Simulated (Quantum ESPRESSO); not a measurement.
# Band extrema and thermoelectric coefficients of Na3SeI (invented, antiperovskite type), part 4 of 6

Wanted: the gap, valleys, effective masses and constant-relaxation-time transport of Na3SeI (invented, antiperovskite type).

Quantum ESPRESSO 7.5; DFT LDA, scalar-relativistic, plane waves, GBRV ultrasoft pseudopotentials.

So far, gap on the ground-state mesh (eV): step 2 (a first look on a coarse mesh) 1.74; step 3 (relaxing cell and atoms, occupations fixed, SCF threshold …) 2.21. The relaxed cell has a = 5.335 Å (conventional setting).

### 5. Band mesh and path

Transport needs the bands over the whole zone. They are solved at fixed density on 10×10×10 points, with empty bands.

The input, nscf.in:

```
&control
  verbosity = 'high'
   calculation = 'nscf'
   prefix = 'x'
   outdir = './tmp'
   pseudo_dir = './pseudo'
/
&system
  nbnd = 31
   ibrav = 0
   nat = 5
   ntyp = 3
   ecutwfc = 45.0
   ecutrho = 270.0
   occupations = 'fixed'
/
&electrons
  diago_full_acc = .true.
  diago_thr_init = 1.0d-9
   conv_thr = 1.0d-12
   mixing_beta = 0.7
   electron_maxstep = 100
/
ATOMIC_SPECIES
 I     126.9045  I.upf
 Se     78.9710  Se.upf
 Na     22.9898  Na.upf
CELL_PARAMETERS angstrom
     5.335079231    0.000000000    0.000000000
     0.000000000    5.335079231    0.000000000
     0.000000000    0.000000000    5.335079231
ATOMIC_POSITIONS crystal
 I      0.000000000   0.000000000   0.000000000
 Se     0.500000000   0.500000000   0.500000000
 Na     0.500000000   0.500000000   0.000000000
 Na     0.500000000   0.000000000   0.500000000
 Na     0.000000000   0.500000000   0.500000000
K_POINTS automatic
 10 10 10 0 0 0
```

Started as:

```sh
$ OMP_NUM_THREADS=1 mpirun -n 4 pw.x -nk 4 -in nscf.in > nscf.out
```

The program printed:

```text
[banner, memory and clock lines left out]
Program PWSCF v.7.5

     Atomic positions and unit cell read from directory:
     ./tmp/x.save/

     Message from routine setup:
     using ibrav=0 with symmetry is DISCOURAGED, use correct ibrav instead

     G-vector sticks info

     bravais-lattice index     =            0
     lattice parameter (alat)  =      10.0818  a.u.
     unit-cell volume          =    1024.7531 (a.u.)^3
     number of atoms/cell      =            5
     number of atomic types    =            3
     number of electrons       =        40.00
     number of Kohn-Sham states=           31
     kinetic-energy cutoff     =      45.0000  Ry
     charge density cutoff     =     270.0000  Ry
     Exchange-correlation=  SLA  PZ   NOGX NOGC
                           (   1   1   0   0   0   0   0)

     celldm(1)=  10.081839  celldm(2)=   0.000000  celldm(3)=   0.000000
     celldm(4)=   0.000000  celldm(5)=   0.000000  celldm(6)=   0.000000

     crystal axes: (cart. coord. in units of alat)
               a(1) = (   1.000000   0.000000   0.000000 )
               a(2) = (   0.000000   1.000000   0.000000 )
               a(3) = (   0.000000   0.000000   1.000000 )

     reciprocal axes: (cart. coord. in units 2 pi/alat)
               b(1) = (  1.000000  0.000000  0.000000 )
               b(2) = (  0.000000  1.000000  0.000000 )
               b(3) = (  0.000000  0.000000  1.000000 )

     PseudoPot. # 1 for I  read from file:
     ./pseudo/I.upf
     Pseudo is Ultrasoft + core correction, Zval =  7.0
     Using radial grid of  893 points,  6 beta functions with:
                l(1) =   0
                l(2) =   0
                l(3) =   1
                l(4) =   1
                l(5) =   2
                l(6) =   2
     Q(r) pseudized with  8 coefficients,  rinner =    1.500   1.500   1.500
                                                       1.500   1.500

     PseudoPot. # 2 for Se read from file:
     ./pseudo/Se.upf
     Pseudo is Ultrasoft + core correction, Zval =  6.0
     Using radial grid of  877 points,  6 beta functions with:
                l(1) =   0
                l(2) =   0
                l(3) =   1
                l(4) =   1
                l(5) =   2
                l(6) =   2
     Q(r) pseudized with  8 coefficients,  rinner =    1.300   1.300   1.300
                                                       1.300   1.300

     PseudoPot. # 3 for Na read from file:
     ./pseudo/Na.upf
     Pseudo is Ultrasoft, Zval =  9.0
     Using radial grid of  819 points,  5 beta functions with:
                l(1) =   0
                l(2) =   0
                l(3) =   1
                l(4) =   1
                l(5) =   2
     Q(r) pseudized with  8 coefficients,  rinner =    1.250   1.250   1.250
                                                       1.250   1.250

     atomic species   valence    mass     pseudopotential
     I                 7.00   126.90450     I ( 1.00)
     Se                6.00    78.97100     Se( 1.00)
     Na                9.00    22.98980     Na( 1.00)

     48 Sym. Ops., with inversion, found

   Cartesian axes

     site n.     atom                  positions (alat units)
         1        I      tau(   1) = (   0.0000000   0.0000000   0.0000000  )
         2        Se     tau(   2) = (   0.5000000   0.5000000   0.5000000  )
         3        Na     tau(   3) = (   0.5000000   0.5000000   0.0000000  )
         4        Na     tau(   4) = (   0.5000000   0.0000000   0.5000000  )
         5        Na     tau(   5) = (   0.0000000   0.5000000   0.5000000  )

   Crystallographic axes

     site n.     atom                  positions (cryst. coord.)
         1        I      tau(   1) = (  0.0000000  0.0000000  0.0000000  )
         2        Se     tau(   2) = (  0.5000000  0.5000000  0.5000000  )
         3        Na     tau(   3) = (  0.5000000  0.5000000  0.0000000  )
         4        Na     tau(   4) = (  0.5000000  0.0000000  0.5000000  )
         5        Na     tau(   5) = (  0.0000000  0.5000000  0.5000000  )

     number of k points=    56
                       cart. coord. in units 2pi/alat
        k(    1) = (   0.0000000   0.0000000   0.0000000), wk =   0.0020000
        k(    2) = (   0.0000000   0.0000000   0.1000000), wk =   0.0120000
        k(    3) = (   0.0000000   0.0000000   0.2000000), wk =   0.0120000
        k(    4) = (   0.0000000   0.0000000   0.3000000), wk =   0.0120000
        k(    5) = (   0.0000000   0.0000000   0.4000000), wk =   0.0120000
        k(    6) = (   0.0000000   0.0000000  -0.5000000), wk =   0.0060000
        [...]

                       cryst. coord.
        k(    1) = (   0.0000000   0.0000000   0.0000000), wk =   0.0020000
        k(    2) = (   0.0000000   0.0000000   0.1000000), wk =   0.0120000
        k(    3) = (   0.0000000   0.0000000   0.2000000), wk =   0.0120000
        k(    4) = (   0.0000000   0.0000000   0.3000000), wk =   0.0120000
        k(    5) = (   0.0000000   0.0000000   0.4000000), wk =   0.0120000
        k(    6) = (   0.0000000   0.0000000  -0.5000000), wk =   0.0060000
        [...]

     Dense  grid:    76813 G-vectors     FFT dimensions: (  54,  54,  54)

     Smooth grid:    41851 G-vectors     FFT dimensions: (  45,  45,  45)

     Dynamical RAM for                 wfc:       2.47 MB

     Dynamical RAM for     wfc (w. buffer):       2.47 MB

     Dynamical RAM for           str. fact:       3.52 MB

     Dynamical RAM for           local pot:       0.00 MB

     Dynamical RAM for          nlocal pot:       5.98 MB

     Dynamical RAM for                qrad:       3.96 MB

     Dynamical RAM for          rho,v,vnew:       7.12 MB

     Dynamical RAM for           G-vectors:       4.71 MB

     Dynamical RAM for          h,s,v(r/c):       0.18 MB

     Dynamical RAM for          <psi|beta>:       0.04 MB

     Dynamical RAM for                 psi:       4.94 MB

     Dynamical RAM for                hpsi:       4.94 MB

     Dynamical RAM for                spsi:       4.94 MB

     Dynamical RAM for      wfcinit/wfcrot:       4.96 MB

     Dynamical RAM for           addusdens:      56.26 MB

     Check: negative core charge=   -0.000002

     The potential is recalculated from file :
     ./tmp/x.save/charge-density

     Starting wfcs are   23 randomized atomic wfcs +    8 random wfcs

     Band Structure Calculation
     Davidson diagonalization with overlap

     Computing kpt #:     1  of    14 on this pool

     Computing kpt #:     2  of    14 on this pool

     Computing kpt #:     3  of    14 on this pool
     c_bands:  1 eigenvalues not converged

     Computing kpt #:     4  of    14 on this pool

     Computing kpt #:     5  of    14 on this pool

     Computing kpt #:     6  of    14 on this pool

     Computing kpt #:     7  of    14 on this pool

     Computing kpt #:     8  of    14 on this pool

     Computing kpt #:     9  of    14 on this pool

     Computing kpt #:    10  of    14 on this pool

     Computing kpt #:    11  of    14 on this pool

     Computing kpt #:    12  of    14 on this pool

     Computing kpt #:    13  of    14 on this pool

     Computing kpt #:    14  of    14 on this pool

     ethr =  1.00E-09,  avg # of iterations = 58.3

     End of band structure calculation

          k = 0.0000 0.0000 0.0000 (  5185 PWs)   bands (ev):

   -48.5103 -48.5082 -48.5082 -21.0395 -21.0395 -21.0395 -21.0315 -21.0315
   -21.0315 -20.9926 -20.9926 -20.9926  -9.7676  -8.9984   0.1057   0.1057
     0.1057   1.4356   1.4356   1.4356   3.6484   5.6383   5.6383   8.6018
     8.6018   8.6018  10.3951  10.3951  10.3951  10.6053  10.6053

          k = 0.0000 0.0000 0.1000 (  5233 PWs)   bands (ev):

   -48.5102 -48.5083 -48.5082 -21.0393 -21.0393 -21.0392 -21.0316 -21.0316
   -21.0315 -20.9933 -20.9928 -20.9928  -9.7619  -8.9964   0.0626   0.1268
     0.1268   1.2923   1.4084   1.4084   3.8550   5.6883   5.7785   8.5078
     8.5078   8.6513   9.9435  10.1554  10.1554  10.1878  10.8691

          k = 0.0000 0.0000 0.2000 (  5201 PWs)   bands (ev):

   -48.5101 -48.5084 -48.5082 -21.0385 -21.0385 -21.0384 -21.0319 -21.0319
   -21.0316 -20.9950 -20.9933 -20.9933  -9.7467  -8.9914  -0.0410   0.1870
     0.1870   0.9844   1.3324   1.3324   4.3508   5.8357   6.1449   8.3466
     8.3466   8.7994   9.1412   9.6741   9.6741   9.7373  11.5349

          k = 0.0000 0.0000 0.3000 (  5206 PWs)   bands (ev):

   -48.5099 -48.5086 -48.5082 -21.0374 -21.0374 -21.0373 -21.0323 -21.0323
   -21.0317 -20.9973 -20.9938 -20.9938  -9.7277  -8.9852  -0.1515   0.2746
     0.2746   0.6743   1.2247   1.2247   4.9676   6.0696   6.5500   8.2593
     8.2593   8.4272   9.0449   9.1863   9.1863   9.3751  10.9879

     [... levels at further points cut ...]
          k =-0.5000-0.5000-0.5000 (  5232 PWs)   bands (ev):

   -48.5089 -48.5089 -48.5089 -21.0434 -21.0434 -21.0434 -21.0374 -21.0238
   -21.0238 -21.0238 -20.9811 -20.9811  -9.6611  -8.8439  -0.0793  -0.0793
    -0.0793   0.4762   0.4762   0.4762   7.4383   7.4383   7.4383   7.5241
     7.5241   7.5241   9.4301   9.7889  11.7809  11.7809  12.0913

     highest occupied, lowest unoccupied level (ev):     1.4356    3.6484

     XML data file, pseudopotentials, collected wavefunctions
```

Run time: 35 s. Hardware: 4 MPI ranks of Arm Neoverse V2, shared host; peak memory 0.12 GiB.

Numbers from this step:

```
gap on the band mesh : 2.213 eV
```

### 6. Bands along a path

The levels are followed along a path through the zone.

A path through the symmetry points, for the eye.

bands.in, as its differences from nscf.in of step 5:

```diff
@@ -2,3 +2,3 @@
   verbosity = 'high'
-   calculation = 'nscf'
+   calculation = 'bands'
    prefix = 'x'
@@ -37,3 +37,12 @@
  Na     0.000000000   0.500000000   0.500000000
-K_POINTS automatic
- 10 10 10 0 0 0
+K_POINTS crystal
+ 50
+   0.000000000  0.000000000  0.000000000 1
+   0.000000000  0.062500000  0.000000000 1
+   0.000000000  0.125000000  0.000000000 1
+   0.000000000  0.187500000  0.000000000 1
+   0.000000000  0.250000000  0.000000000 1
+   0.000000000  0.312500000  0.000000000 1
+   0.000000000  0.375000000  0.000000000 1
+   0.000000000  0.437500000  0.000000000 1
+      [... 42 more points cut here ...]
```

Started as:

```sh
$ OMP_NUM_THREADS=1 mpirun -n 4 pw.x -nk 4 -in bands.in > bands.out
```

The program printed:

```text
[banner, memory and clock lines left out]
Program PWSCF v.7.5

     Atomic positions and unit cell read from directory:
     ./tmp/x.save/

     Message from routine setup:
     using ibrav=0 with symmetry is DISCOURAGED, use correct ibrav instead

     G-vector sticks info

     bravais-lattice index     =            0
     lattice parameter (alat)  =      10.0818  a.u.
     unit-cell volume          =    1024.7531 (a.u.)^3
     number of atoms/cell      =            5
     number of atomic types    =            3
     number of electrons       =        40.00
     number of Kohn-Sham states=           31
     kinetic-energy cutoff     =      45.0000  Ry
     charge density cutoff     =     270.0000  Ry
     Exchange-correlation=  SLA  PZ   NOGX NOGC
                           (   1   1   0   0   0   0   0)

     celldm(1)=  10.081839  celldm(2)=   0.000000  celldm(3)=   0.000000
     celldm(4)=   0.000000  celldm(5)=   0.000000  celldm(6)=   0.000000

     crystal axes: (cart. coord. in units of alat)
               a(1) = (   1.000000   0.000000   0.000000 )
               a(2) = (   0.000000   1.000000   0.000000 )
               a(3) = (   0.000000   0.000000   1.000000 )

     reciprocal axes: (cart. coord. in units 2 pi/alat)
               b(1) = (  1.000000  0.000000  0.000000 )
               b(2) = (  0.000000  1.000000  0.000000 )
               b(3) = (  0.000000  0.000000  1.000000 )

     PseudoPot. # 1 for I  read from file:
     ./pseudo/I.upf
     Pseudo is Ultrasoft + core correction, Zval =  7.0
     Using radial grid of  893 points,  6 beta functions with:
                l(1) =   0
                l(2) =   0
                l(3) =   1
                l(4) =   1
                l(5) =   2
                l(6) =   2
     Q(r) pseudized with  8 coefficients,  rinner =    1.500   1.500   1.500
                                                       1.500   1.500

     PseudoPot. # 2 for Se read from file:
     ./pseudo/Se.upf
     Pseudo is Ultrasoft + core correction, Zval =  6.0
     Using radial grid of  877 points,  6 beta functions with:
                l(1) =   0
                l(2) =   0
                l(3) =   1
                l(4) =   1
                l(5) =   2
                l(6) =   2
     Q(r) pseudized with  8 coefficients,  rinner =    1.300   1.300   1.300
                                                       1.300   1.300

     PseudoPot. # 3 for Na read from file:
     ./pseudo/Na.upf
     Pseudo is Ultrasoft, Zval =  9.0
     Using radial grid of  819 points,  5 beta functions with:
                l(1) =   0
                l(2) =   0
                l(3) =   1
                l(4) =   1
                l(5) =   2
     Q(r) pseudized with  8 coefficients,  rinner =    1.250   1.250   1.250
                                                       1.250   1.250

     atomic species   valence    mass     pseudopotential
     I                 7.00   126.90450     I ( 1.00)
     Se                6.00    78.97100     Se( 1.00)
     Na                9.00    22.98980     Na( 1.00)

     48 Sym. Ops., with inversion, found

   Cartesian axes

     site n.     atom                  positions (alat units)
         1        I      tau(   1) = (   0.0000000   0.0000000   0.0000000  )
         2        Se     tau(   2) = (   0.5000000   0.5000000   0.5000000  )
         3        Na     tau(   3) = (   0.5000000   0.5000000   0.0000000  )
         4        Na     tau(   4) = (   0.5000000   0.0000000   0.5000000  )
         5        Na     tau(   5) = (   0.0000000   0.5000000   0.5000000  )

   Crystallographic axes

     site n.     atom                  positions (cryst. coord.)
         1        I      tau(   1) = (  0.0000000  0.0000000  0.0000000  )
         2        Se     tau(   2) = (  0.5000000  0.5000000  0.5000000  )
         3        Na     tau(   3) = (  0.5000000  0.5000000  0.0000000  )
         4        Na     tau(   4) = (  0.5000000  0.0000000  0.5000000  )
         5        Na     tau(   5) = (  0.0000000  0.5000000  0.5000000  )

     number of k points=    50
                       cart. coord. in units 2pi/alat
        k(    1) = (   0.0000000   0.0000000   0.0000000), wk =   0.0400000
        k(    2) = (   0.0000000   0.0625000   0.0000000), wk =   0.0400000
        k(    3) = (   0.0000000   0.1250000   0.0000000), wk =   0.0400000
        k(    4) = (   0.0000000   0.1875000   0.0000000), wk =   0.0400000
        k(    5) = (   0.0000000   0.2500000   0.0000000), wk =   0.0400000
        k(    6) = (   0.0000000   0.3125000   0.0000000), wk =   0.0400000
        [...]

                       cryst. coord.
        k(    1) = (   0.0000000   0.0000000   0.0000000), wk =   0.0400000
        k(    2) = (   0.0000000   0.0625000   0.0000000), wk =   0.0400000
        k(    3) = (   0.0000000   0.1250000   0.0000000), wk =   0.0400000
        k(    4) = (   0.0000000   0.1875000   0.0000000), wk =   0.0400000
        k(    5) = (   0.0000000   0.2500000   0.0000000), wk =   0.0400000
        k(    6) = (   0.0000000   0.3125000   0.0000000), wk =   0.0400000
        [...]

     Dense  grid:    76813 G-vectors     FFT dimensions: (  54,  54,  54)

     Smooth grid:    41851 G-vectors     FFT dimensions: (  45,  45,  45)

     Dynamical RAM for                 wfc:       2.47 MB

     Dynamical RAM for     wfc (w. buffer):       2.47 MB

     Dynamical RAM for           str. fact:       3.52 MB

     Dynamical RAM for           local pot:       0.00 MB

     Dynamical RAM for          nlocal pot:       5.98 MB

     Dynamical RAM for                qrad:       3.96 MB

     Dynamical RAM for          rho,v,vnew:       7.12 MB

     Dynamical RAM for           G-vectors:       4.71 MB

     Dynamical RAM for          h,s,v(r/c):       0.18 MB

     Dynamical RAM for          <psi|beta>:       0.04 MB

     Dynamical RAM for                 psi:       4.94 MB

     Dynamical RAM for                hpsi:       4.94 MB

     Dynamical RAM for                spsi:       4.94 MB

     Dynamical RAM for      wfcinit/wfcrot:       4.96 MB

     Dynamical RAM for           addusdens:      56.26 MB

     Check: negative core charge=   -0.000002

     The potential is recalculated from file :
     ./tmp/x.save/charge-density

     Starting wfcs are   23 randomized atomic wfcs +    8 random wfcs

     Band Structure Calculation
     Davidson diagonalization with overlap

     Computing kpt #:     1  of    13 on this pool

     Computing kpt #:     2  of    13 on this pool

     Computing kpt #:     3  of    13 on this pool

     Computing kpt #:     4  of    13 on this pool

     Computing kpt #:     5  of    13 on this pool

     Computing kpt #:     6  of    13 on this pool

     Computing kpt #:     7  of    13 on this pool

     Computing kpt #:     8  of    13 on this pool

     Computing kpt #:     9  of    13 on this pool

     Computing kpt #:    10  of    13 on this pool

     Computing kpt #:    11  of    13 on this pool

     Computing kpt #:    12  of    13 on this pool

     Computing kpt #:    13  of    13 on this pool

     ethr =  1.00E-09,  avg # of iterations = 56.2

     End of band structure calculation

          k = 0.0000 0.0000 0.0000 (  5185 PWs)   bands (ev):

   -48.5103 -48.5082 -48.5082 -21.0395 -21.0395 -21.0395 -21.0315 -21.0315
   -21.0315 -20.9926 -20.9926 -20.9926  -9.7676  -8.9984   0.1057   0.1057
     0.1057   1.4356   1.4356   1.4356   3.6484   5.6383   5.6383   8.6018
     8.6018   8.6018  10.3951  10.3951  10.3951  10.6053  10.6053

          k = 0.0000 0.0625 0.0000 (  5217 PWs)   bands (ev):

   -48.5102 -48.5083 -48.5082 -21.0394 -21.0394 -21.0394 -21.0315 -21.0315
   -21.0315 -20.9929 -20.9927 -20.9927  -9.7653  -8.9976   0.0883   0.1140
     0.1140   1.3760   1.4249   1.4249   3.7327   5.6579   5.6941   8.5613
     8.5613   8.6211  10.2510  10.2933  10.2933  10.3096  10.7122

          k = 0.0000 0.1250 0.0000 (  5233 PWs)   bands (ev):

   -48.5102 -48.5083 -48.5082 -21.0391 -21.0391 -21.0391 -21.0316 -21.0316
   -21.0316 -20.9936 -20.9929 -20.9929  -9.7588  -8.9954   0.0404   0.1385
     0.1385   1.2231   1.3936   1.3936   3.9597   5.7163   5.8535   8.4665
     8.4665   8.6791   9.7375  10.0447  10.0447  10.0861  11.0055

          k = 0.0000 0.1875 0.0000 (  5201 PWs)   bands (ev):

   -48.5101 -48.5084 -48.5082 -21.0386 -21.0386 -21.0385 -21.0318 -21.0318
   -21.0316 -20.9948 -20.9932 -20.9932  -9.7490  -8.9921  -0.0265   0.1776
     0.1776   1.0255   1.3441   1.3441   4.2795   5.8122   6.0915   8.3646
     8.3646   8.7755   9.2376   9.7374   9.7374   9.7962  11.4360

     [... levels at further points cut ...]
          k = 0.5000 0.5000 0.0000 (  5248 PWs)   bands (ev):

   -48.5089 -48.5089 -48.5089 -21.0435 -21.0337 -21.0337 -21.0333 -21.0333
   -21.0238 -21.0188 -20.9968 -20.9811  -9.6812  -8.9100  -0.6306  -0.6306
     0.4757   1.1343   1.2553   1.2553   5.2371   5.4413   7.0614   7.0614
     8.4586   8.4586  10.2981  10.2981  10.3790  10.8429  11.4784

     XML data file, pseudopotentials, collected wavefunctions
```

Wall time 31 s (4 MPI ranks); peak memory 0.12 GiB; 2 min of CPU time.

The electronic bands at the labelled points (eV, zero at the Fermi or highest occupied level of the dense run; v1 is the highest filled band, c1 the lowest empty one):

```csv
point,v4,v3,v2,v1,c1,c2,c3,c4
Γ,-1.33,0.00,0.00,0.00,2.21,4.20,4.20,7.17
halfway,-1.21,-0.61,-0.15,-0.15,3.22,4.51,4.93,6.85
X,-1.03,-1.03,-0.36,-0.36,4.59,5.00,5.08,6.16
halfway,-1.00,-0.43,-0.33,-0.28,4.20,4.50,5.80,6.11
M,-0.96,-0.30,-0.18,-0.18,3.80,4.01,5.63,5.63
halfway,-1.11,-0.66,-0.23,-0.10,3.61,4.79,5.47,6.16
Γ,-1.33,0.00,0.00,0.00,2.21,4.20,4.20,7.17
halfway,-1.57,-0.38,-0.33,-0.33,4.20,5.34,5.53,5.53
R,-1.51,-0.96,-0.96,-0.96,6.00,6.00,6.00,6.09
halfway,-1.29,-0.68,-0.38,-0.23,4.64,4.73,5.57,5.95
X,-1.03,-1.03,-0.36,-0.36,4.59,5.00,5.08,6.16
jump to R,-1.51,-0.96,-0.96,-0.96,6.00,6.00,6.00,6.09
halfway,-1.26,-0.66,-0.49,-0.49,4.75,4.84,5.66,5.66
M,-0.96,-0.30,-0.18,-0.18,3.80,4.01,5.63,5.63
```

The path shows a direct gap of 2.21 eV (valence top at Γ, conduction bottom at Γ).

(Continued in part 5 of 6.)

[Launcher and loader lines and one remark on files are left out of these logs.]

[Logs are printed without paths, hosts, clocks, repeated set-up lines and the standing remarks that a program may print on its own settings, such as how far it seeks lower states.]

[Hosts, paths, dates, database ids (printed as entryN), source tags and the programs' standing remarks are cut or masked in the printed files.]
